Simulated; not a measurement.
# Mo2N(OH)2 MXene monolayer in a perpendicular field

Wanted: the out-of-plane response of the Mo2N(OH)2 MXene monolayer. A positive field points along +c.

Main program and level: unnamed code; plane-wave DFT, PBEsol-D3(BJ), built-in PAW.

Most raw output is cut from this account.

## Step 1: Starting point

The cell holds 7 atoms: 2 H, 2 O, 2 Mo and 1 N. Cell: a = 2.953 Å, b = 2.953 Å, c = 44.152 Å, α = 90.0°, β = 90.0°, γ = 120.0°. Vacuum lies along c.

## Step 2: Relaxation

The starting cell is a guess, so the in-plane lattice and the atoms are relaxed first, with the slab cut off from its images along the normal.

Contents of input.yaml:

```yaml
crystal:
  lattice:
    - [2.953236, 0.0, 0.0]
    - [-1.476618, 2.5575773994, 0.0]
    - [0.0, 0.0, 44.1523190102]
  atoms:
    - { symbol: H, position: [0.3333333333, 0.6666666667, 0.4257986992] }
    - { symbol: O, position: [0.3333333333, 0.6666666667, 0.4479945888] }
    - { symbol: Mo, position: [0.6666666667, 0.3333333333, 0.4736079945], spin: 1.0 }
    - { symbol: "N", position: [0.0, 0.0, 0.5] }
    - { symbol: Mo, position: [0.3333333333, 0.6666666667, 0.5263920055], spin: 1.0 }
    - { symbol: O, position: [0.6666666667, 0.3333333333, 0.5520054112] }
    - { symbol: H, position: [0.6666666667, 0.3333333333, 0.5742013008] }
  periodic: [true, true, false]
magnetization:
  spin_polarized: true
kpoints:
  mp_grid: { grid: [12, 12, 1] }
hamiltonian:
  xc: pbesol
  dispersion: d3bj
scf:
  occupations: { method: fermi_dirac, width: 0.05 }
  convergence: { dr2_threshold: 1.0e-09 }
relax:
  f_tol: 0.004
  max_steps: 90
  cell: {}
output:
  write_potential: true
  write_density: true
  volumetric_format: npy
```

Run with:

```
dft run input.yaml --threads 4 --pin off --max-ram 6144MiB --backend cpu --events-out ev --progress --plain --runs-dir out
```

Elapsed: 38 s, on 4 threads of AMD EPYC 9R45, shared host; peak memory 0.94 GiB; 2.4 min of CPU time.

The steps of the relaxation:

| step | energy less that of the first step (eV) | largest force component (eV/Å) | volume (Å³) |
| --- | --- | --- | --- |
| 1 | 0.0000 | 2.6800 | 333.49 |
| 2 | -0.9578 | 1.3180 | 334.97 |
| 3 | -1.5581 | 0.6960 | 320.61 |
| 4 | -1.9160 | 0.4722 | 299.05 |
| 5 | -1.9320 | 0.2572 | 296.56 |
| 6 | -1.9379 | 0.0063 | 295.31 |
| 7 | -1.9379 | 0.0089 | 295.30 |
| 8 | -1.9379 | 0.0023 | 295.30 |
| 9* | -1.9204 | 0.0052 | 295.30 |
| 10 | -1.9214 | 0.0056 | 294.50 |
| 11 | -1.9213 | 0.0005 | 294.64 |
| 12* | -1.9208 | 0.0006 | 294.64 |

Relaxation steps marked * repeat the geometry before them on a plane-wave basis chosen anew for their cell, so energy and pressure can jump there. Relaxation step 7 was tried and not accepted.

The run keeps the 12 symmetry operations that it works with, so distortions that break them were not tested.

| cell as run | before | after | change |
| --- | --- | --- | --- |
| a (Å) | 2.953 | 2.776 | -6.0 % |
| b (Å) | 2.953 | 2.776 | -6.0 % |

The atoms that moved most (Å, along periodic axes as changes of fractional coordinates times the final cell, across vacuum about the mean position):

| atom | dx | dy | dz | length |
| --- | --- | --- | --- | --- |
| H1 | 0.000 | 0.000 | -0.561 | 0.561 |
| H7 | 0.000 | 0.000 | 0.561 | 0.561 |
| O6 | 0.000 | 0.000 | 0.558 | 0.558 |
| O2 | 0.000 | 0.000 | -0.558 | 0.558 |
| Mo3 | 0.000 | 0.000 | -0.274 | 0.274 |
| Mo5 | 0.000 | 0.000 | 0.274 | 0.274 |

This step gave:

```yaml
energy_at_zero_smearing: -11327.6136 eV
```

The lattice constant a goes from 2.953 to 2.776 Å.

## Step 3: Single point, field 0

A sawtooth potential applies the field, turning back in the middle of the vacuum. With the dipole correction the typed value is the field outside the slab. The induced dipole is small, so the SCF threshold is tight.

The cell differs from the one that the last finished run ended in (c 44.152 → 25.674 Å).

Contents of input.yaml:

```yaml
crystal:
  lattice:
    - [2.7758776508, 0.0, 0.0]
    - [-1.3879388254, 2.4039805634, 0.0]
    - [0.0, 0.0, 25.6741317649]
  atoms:
    - { symbol: H, position: [0.3333333333, 0.6666666667, 0.3505473946] }
    - { symbol: O, position: [0.3333333333, 0.6666666667, 0.3888315359] }
    - { symbol: Mo, position: [0.6666666667, 0.3333333333, 0.4439500124] }
    - { symbol: "N", position: [0.0, 0.0, 0.5] }
    - { symbol: Mo, position: [0.3333333333, 0.6666666667, 0.5560499876] }
    - { symbol: O, position: [0.6666666667, 0.3333333333, 0.6111684641] }
    - { symbol: H, position: [0.6666666667, 0.3333333333, 0.6494526054] }
kpoints:
  mp_grid: { grid: [18, 18, 1] }
  band_path:
    path: [[0, 0, 0], [0.5, 0, 0], [0.33333333, 0.33333333, 0], [0, 0, 0]]
    npoints: 16
hamiltonian:
  xc: pbesol
  dispersion: d3bj
scf:
  occupations: { method: fermi_dirac, width: 0.02585 }
  convergence: { dr2_threshold: 1.0e-10 }
efield:
  axis: 3
  dipole_correction: true
  ramp_position: 0.97
  ramp_width: 0.06
  amplitude: 0
output:
  dos: { projected: true, e_range: [-6, 5] }
  bader: true
  write_potential: true
  write_density: true
  volumetric_format: npy
  elf: true
```

Elapsed: 16 s, on 4 threads; peak memory 0.62 GiB; 61 s of CPU time.

This step gave:

| Item | Value |
| --- | --- |
| energy at zero smearing | -11327.6277 eV |
| work function, upper face | 2.518 eV |
| dipole along the normal | -2.90e-8 e·Å |

Running mean over a fixed 2.7 Å (it still follows the layers) of the planar mean; the ramp of the sawtooth is left out. Electron's electrostatic potential energy less the Fermi level against z:

z (Å), electron's electrostatic potential energy less the Fermi level (eV) and a bar from the least value:
```
      3.0        2.5 ##############################
      3.5        2.5 ##############################
      4.0        2.5 ##############################
      4.5        2.5 ##############################
      5.0        2.5 ##############################
      5.5        2.5 ##############################
      6.0        2.4 ##############################
      6.5        2.3 ##############################
      7.0        2.0 #############################
      7.5        1.5 ############################
      8.0        0.6 ###########################
      8.5       -0.6 #########################
      9.0       -2.5 #####################
      9.5       -4.7 ##################
     10.0       -8.8 ##########
     10.5      -12.7 ####
     11.0      -14.3 #
     11.5      -14.7 
     12.0      -14.8 
     12.5      -14.0 #
     13.0      -13.8 ##
     13.5      -14.6 
     14.0      -14.8 
     14.5      -14.5 #
     15.0      -13.6 ##
     15.5      -10.3 ########
     16.0       -5.9 ###############
     16.5       -3.1 ####################
     17.0       -1.3 #######################
     17.5        0.3 ##########################
     18.0        1.1 ############################
     18.5        1.9 #############################
     19.0        2.2 #############################
     19.5        2.4 ##############################
     20.0        2.4 ##############################
     20.5        2.5 ##############################
     21.0        2.5 ##############################
     21.5        2.5 ##############################
     22.0        2.5 ##############################
     22.5        2.5 ##############################
```

The density of states has structure finer than the step of the table below, so its rows give means over 0.25 eV, whole bins alone (the curve runs from -6 to 1.83 eV). Peaks (eV: height): -5.780: 10.4, -2.310: 4.71, -2.250: 5.37, -1.070: 3.82, 1.530: 9.26, 1.640: 5.23, 1.800: 6.28.

Density of states against energy, zero at the Fermi level; means over each step:

| energy (eV) | density of states (states/eV a cell) |
| --- | --- |
| -5.75 | 6.20 |
| -5.50 | 4.88 |
| -5.25 | 1.59 |
| -5.00 | 1.26 |
| -4.75 | 1.12 |
| -4.50 | 0.877 |
| -4.25 | 0.954 |
| -4.00 | 1.36 |
| -3.75 | 1.40 |
| -3.50 | 2.12 |
| -3.25 | 1.06 |
| -3.00 | 0.821 |
| -2.75 | 1.01 |
| -2.50 | 1.49 |
| -2.25 | 3.25 |
| -2.00 | 1.81 |
| -1.75 | 1.32 |
| -1.50 | 1.05 |
| -1.25 | 2.08 |
| -1.00 | 2.59 |
| -0.75 | 2.02 |
| -0.50 | 2.07 |
| -0.25 | 2.14 |
| 0.00 | 2.74 |
| 0.25 | 2.49 |
| 0.50 | 2.46 |
| 0.75 | 2.43 |
| 1.00 | 2.98 |
| 1.25 | 4.28 |
| 1.50 | 6.08 |

Projected DOS per atom over height of the atomic layer and energy from the Fermi level. Layers: H O Mo N Mo O H from below.

Ten even steps from '0' (0.00 states/eV) to '9' (1.96 states/eV), each cell a mean:
```
0190910
0180810
0040400
0040400
0040400
0040400
0040400
0041400
0041400
0020200
0030300
0051500
0021200
0010100
0021200
0012100
0012100
0011100
0011100
0011100
0622260
0834380
```
Columns: height of the atomic layer (Å) from 9 to 16.7 (not evenly spaced); rows upwards: energy from the Fermi level (eV) from -5.96 to 1.78.

Electronic bands along the path, in eV, zero at the Fermi level:

| point | band 21 | band 22 | band 23 | band 24 | band 25 | band 26 | band 27 | band 28 |
| --- | --- | --- | --- | --- | --- | --- | --- | --- |
| Γ | -3.37 | -1.44 | -1.34 | -1.34 | -0.27 | -0.27 | -0.18 | -0.15 |
| halfway | -3.75 | -2.22 | -0.76 | -0.42 | 0.13 | 0.89 | 1.01 | 1.24 |
| M | -4.03 | -2.77 | 1.56 | 1.72 | 2.44 | 2.69 | 2.97 | 3.12 |
| halfway | -2.89 | -1.91 | 0.97 | 1.12 | 1.54 | 1.66 | 2.71 | 2.79 |
| K | -1.05 | -0.48 | -0.48 | -0.15 | 1.17 | 1.17 | 2.86 | 2.86 |
| halfway | -2.43 | -2.35 | -1.42 | -0.89 | 0.72 | 1.16 | 1.46 | 1.87 |
| Γ | -3.37 | -1.44 | -1.34 | -1.34 | -0.27 | -0.27 | -0.18 | -0.15 |

Valence density in the ca plane at fractional y = 0.333, with atoms of Mo and O and H within 0.2 Å of it. It is the smooth field of the valence electrons, not physical close to the nuclei.

Ten steps, logarithmic in the rise over the least value, from '0' (0.0 e/Å³) to '9' (6.5 e/Å³), each cell a mean:
```
00112346887543334445665321000000000000000000
00012358999633233347997642000000000000000000
00011258999642233347998752000000000000000000
00012347998633333446897541000000000000000000
00123445776444345544554321000000000000000000
01234544454445456654332100000000000000000000
01234544444455556754221100000000000000000000
01134444554445446654432110000000000000000000
```
Columns run along c (16.0 Å, from fractional 0.32 to 0.94 of the cell), rows up along a (2.8 Å). Atoms in or near the plane, at fractional coordinates: Mo at (0.44, 0.67), O at (0.61, 0.67), H at (0.65, 0.67).

Electrostatic potential energy in the ca plane at fractional y = 0.333, with atoms of Mo and O and H within 0.2 Å of it. With pseudopotentials it is smooth inside the atoms' cores, unlike the true potential.

Ten even steps from '0' (-51 eV) to '9' (6 eV), each cell a mean:
```
99999999999999999862126899887887689999999999
99999999999999999830003899998872145589999999
99999999999999999720002799999861021389999999
99999999999999999840003899988873246799999999
99999999999999999974247899877788899999999999
99999999999999999987788988754689999999999999
99999999999999999998889988743589999999999999
99999999999999999987678988765689999999999999
```
Columns run along c (16.0 Å, from fractional 0.16 to 0.78 of the cell; values clipped at the 3rd and 97th percentile), rows up along a (2.8 Å). Atoms in or near the plane, at fractional coordinates: Mo at (0.44, 0.67), O at (0.61, 0.67), H at (0.65, 0.67).

ELF in the ca plane at fractional y = 0.333, with atoms of Mo and O and H within 0.2 Å of it. It is the smooth field of the valence electrons, not physical close to the nuclei.

Ten even steps from '0' (0.00) to '9' (0.97), each cell a mean:
```
00000000011111000012222575323222313787654100
00000000011111000000115766621112225767897310
00000000011111000000026746721012226646998410
00000000011111000000114767511112215877897310
00000000011111000112431464224322322676442100
00000000011111001235652232256522541232100000
00000000011111001345763222367622552110000000
00000000011111001224651232246522431243110000
```
Columns run along c (16.0 Å, from fractional 0.10 to 0.73 of the cell), rows up along a (2.8 Å). Atoms in or near the plane, at fractional coordinates: Mo at (0.44, 0.67), O at (0.61, 0.67), H at (0.65, 0.67).

The work function of the upper face is 2.52 eV.

## Step 4: Atoms held, field 0.1 V/Å

Edit input.yaml of step 3 so:

```diff
@@ -29,6 +29,4 @@
   ramp_width: 0.06
-  amplitude: 0
+  amplitude: 0.1
 output:
-  dos: { projected: true, e_range: [-6, 5] }
-  bader: true
   write_potential: true
@@ -36,2 +34 @@
   volumetric_format: npy
-  elf: true
```

Wall time 5.9 s (4 threads); peak memory 0.59 GiB; 22 s of CPU time.

The dipole is 0.0487 e·Å.

## Step 5: Atoms held, field -0.1 V/Å

Edit input.yaml of step 4 so:

```diff
@@ -29,3 +29,3 @@
   ramp_width: 0.06
-  amplitude: 0.1
+  amplitude: -0.1
 output:
```

It took 6 s on 4 threads; peak memory 0.59 GiB; 23 s of CPU time.

The dipole is -0.0487 e·Å.

## Step 6: Atoms held, field 0.5 V/Å

Edit input.yaml of step 5 so:

```diff
@@ -29,3 +29,3 @@
   ramp_width: 0.06
-  amplitude: -0.1
+  amplitude: 0.5
 output:
```

Elapsed: 7.6 s, on 4 threads; peak memory 0.59 GiB; 29 s of CPU time.

The dipole is 0.251 e·Å.

## Step 7: Atoms held, field -0.3 V/Å

Edit input.yaml of step 6 so:

```diff
@@ -29,4 +29,6 @@
   ramp_width: 0.06
-  amplitude: 0.5
+  amplitude: -0.3
 output:
+  dos: { projected: true, e_range: [-6, 5] }
+  bader: true
   write_potential: true
@@ -34 +36,2 @@
   volumetric_format: npy
+  elf: true
```

It took 18 s on 4 threads; peak memory 0.6 GiB; 70 s of CPU time.

The dipole is -0.148 e·Å.

## Step 8: Response, atoms held

This step: plane-wave DFT, PBEsol-D3(BJ), built-in PAW; response to a field along the normal, atoms held.

The dipoles give the slope, and the difference of two potentials shows where the field is screened.

This step gave:

| Item | Value |
| --- | --- |
| equivalent conductor thickness p/(ε₀AE) | 13.20 Å |
| distance between the outer atoms | 7.674 Å |

The dipole of the cell by applied field:

| applied field (V/Å) | dipole of the cell (e·Å) |
| --- | --- |
| -0.300 | -0.148 |
| -0.100 | -0.0487 |
| 0.000 | 0 |
| 0.100 | 0.0487 |
| 0.500 | 0.251 |

Local field over the applied field, running mean. From the potentials at -0.1 and 0.1 V/Å; running mean over 2.5 Å. The local field over applied field by z:

| z (Å) | local field over applied field |
| --- | --- |
| 5 | 0.901 |
| 6 | 0.725 |
| 7 | 0.397 |
| 8 | 0.0420 |
| 9 | -0.121 |
| 10 | -0.103 |
| 11 | -0.0465 |
| 12 | -0.0167 |
| 13 | 0.00110 |
| 14 | -0.0266 |
| 15 | -0.0610 |
| 16 | -0.121 |
| 17 | -0.0929 |
| 18 | 0.142 |
| 19 | 0.518 |
| 20 | 0.798 |
| 21 | 0.931 |

The induced electron density oscillates, so the rows of the table below give means over windows of 0.5 Å about each position, cut where the curve ends. Its maxima inside the range that stand out by 2 % of the span (Å: e/Å³ per V/Å): 7.56: 0.00273, 9.70: 3.0e-4, 10.55: 7.8e-4, 14.41: 9.0e-4, 15.69: 0.00140, 16.55: 0.00119. Its minima: 9.13: -0.00119, 9.98: -0.00140, 11.27: -9.0e-4, 15.12: -7.8e-4, 15.97: -3.0e-4, 18.11: -0.00273.

Electrons, planar mean, per unit field. The induced electron density by z; means over each step:

| z (Å) | induced electron density (e/Å³ per V/Å) |
| --- | --- |
| 4.5 | 2.7e-4 |
| 5.0 | 4.8e-4 |
| 5.5 | 8.1e-4 |
| 6.0 | 0.00131 |
| 6.5 | 0.00191 |
| 7.0 | 0.00245 |
| 7.5 | 0.00270 |
| 8.0 | 0.00232 |
| 8.5 | 8.6e-4 |
| 9.0 | -9.0e-4 |
| 9.5 | -2.7e-4 |
| 10.0 | -7.5e-4 |
| 10.5 | 5.0e-4 |
| 11.0 | -4.9e-4 |
| 11.5 | -4.9e-4 |
| 12.0 | -2.0e-5 |
| 12.5 | -9.8e-6 |
| 13.0 | -2.2e-6 |
| 13.5 | 1.9e-5 |
| 14.0 | 2.3e-4 |
| 14.5 | 7.5e-4 |
| 15.0 | -3.7e-4 |
| 15.5 | 4.6e-4 |
| 16.0 | 1.9e-4 |
| 16.5 | 9.5e-4 |
| 17.0 | -1.2e-4 |
| 17.5 | -0.00196 |
| 18.0 | -0.00266 |
| 18.5 | -0.00258 |
| 19.0 | -0.00212 |
| 19.5 | -0.00151 |
| 20.0 | -9.7e-4 |
| 20.5 | -5.7e-4 |
| 21.0 | -3.3e-4 |
| 21.5 | -2.1e-4 |

By hand: between -0.1 and 0.1 V/Å the dipole changes by 0.09733 e·Å, a slope of 0.4867 e·Å²/V. A perfect conductor of thickness t has p = ε₀AEt, so t = 180.95 × 0.4867 / 6.673 = 13.20 Å (e/ε₀ = 180.95 V·Å, A in Å²).

The induced dipole is that of a conductor 13.20 Å thick.

## Step 9: Field on, atoms free, field 0.1 V/Å

This step: plane-wave DFT, PBEsol-D3(BJ), built-in PAW.

Now the atoms may follow the field. A weak field makes forces of meV/Å to tens of meV/Å, so the force tolerance is set well below the usual one.

Edit input.yaml of step 7 so:

```diff
@@ -14,6 +14,3 @@
 kpoints:
-  mp_grid: { grid: [18, 18, 1] }
-  band_path:
-    path: [[0, 0, 0], [0.5, 0, 0], [0.33333333, 0.33333333, 0], [0, 0, 0]]
-    npoints: 16
+  mp_grid: { grid: [12, 12, 1] }
 hamiltonian:
@@ -29,6 +26,7 @@
   ramp_width: 0.06
-  amplitude: -0.3
+  amplitude: 0.1
+relax:
+  f_tol: 0.001
+  max_steps: 60
 output:
-  dos: { projected: true, e_range: [-6, 5] }
-  bader: true
   write_potential: true
@@ -36,2 +34 @@
   volumetric_format: npy
-  elf: true
```

Wall time 5.9 s (4 threads); peak memory 0.52 GiB; 22 s of CPU time.

No atom moved by 0.005 Å in the relaxation.

This step gave:

- energy at zero smearing: -11327.6155 eV
- dipole along the normal: 0.05039 e·Å

The relaxation took 4 steps and lowered the energy by 3.2e-5 eV; the largest force on the free atoms ends at 3.4e-4 eV/Å.

The dipole is 0.0504 e·Å.

## Step 10: Field on, atoms free, field -0.1 V/Å

The opposite sign, again from the field-free geometry; the difference of the two cancels what relaxes without a field.

Edit input.yaml of step 9 so:

```diff
@@ -26,3 +26,3 @@
   ramp_width: 0.06
-  amplitude: 0.1
+  amplitude: -0.1
 relax:
```

The job ended after 5.7 s (4 threads; peak memory 0.53 GiB; 21 s of CPU time).

Hardly anything moved in the relaxation; the energy changed by under 0.2 meV an atom.

This step gave:

* dipole along the normal: -0.05039 e·Å

The relaxation took 4 steps and lowered the energy by 3.2e-5 eV; the largest force on the free atoms ends at 3.4e-4 eV/Å.

The dipole is -0.0504 e·Å.

## Step 11: Response, atoms relaxed

This step: plane-wave DFT, PBEsol-D3(BJ), built-in PAW; response to a field along the normal, atoms relaxed.

The same analysis on the two relaxed runs holds the ionic part too; their mesh is coarser, so small differences from the held value can come from that.

Numbers from this step:

```
equivalent conductor thickness p/(ε₀AE) : 13.66 Å
distance between the outer atoms        : 7.673 Å
```

Dipole of the cell against applied field:

| applied field (V/Å) | dipole of the cell (e·Å) |
| --- | --- |
| -0.1000 | -0.0504 |
| 0.1000 | 0.0504 |

(Continued in part 2 of 2.)

[Logs are printed without paths, hosts, clocks, repeated set-up lines and the standing remarks that a program may print on its own settings, such as how far it seeks lower states.]

[Hosts, paths, dates, database ids (printed as entryN), source tags and the programs' standing remarks are cut or masked in the printed files.]

[Maps of the electrostatic potential energy from the program leave out the sawtooth potential of an applied field or a dipole correction, so their vacuum need not be flat; planar profiles and work functions include it.]

[The density of states shown here was stored with 400 of the rows of the run's finer table, so its peaks can read low, often by over a quarter, or be missed, and its means over a window can be off by a tenth or more.]
